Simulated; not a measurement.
Computed results, one entry a study.

```
MgAl2Rh3, from a guessed structure to a relaxed one
1.0
     5.51224    0.00000    0.00000
    -2.75612    4.77374    0.00000
     0.00000    0.00000    3.70999
Rh Al Mg
3 2 1
Direct
  0.00000 0.50000 0.50000
  0.50000 0.50000 0.50000
  0.50000 0.00000 0.50000
  0.66667 0.33333 0.00000
  0.33333 0.66667 0.00000
  0.00000 0.00000 0.00000
# method: DFT, r2SCAN, plane-wave PAW, files of the set soft_1, scalar-relativistic, no spin, cell and ions relaxed at zero pressure; PAW set soft_1
# program: unnamed code
# settings: cutoff 500 eV, 6×6×9 k-mesh, Fermi-Dirac occupations, smearing width 0.05 eV, PAW set soft 1
# cost: 1 run, 60 s in all on 4 threads of Arm Neoverse V1, shared host (the runs of this entry)
# notes: The runs have no spin, and magnetism wasn’t tested.
# space group, relaxed: P6/mmm
# conventional cell: a = 5.512, b = 5.512, c = 3.710 Å; α = 90.0°, β = 90.0°, γ = 120.0°
# volume per atom: 16.27 Å³ (guess 13.56)
```

[Logs are printed without paths, hosts, clocks, repeated set-up lines and the standing remarks that a program may print on its own settings, such as how far it seeks lower states.]

[Hosts, paths, dates, database ids (printed as entryN), source tags and the programs' standing remarks are cut or masked in the printed files.]
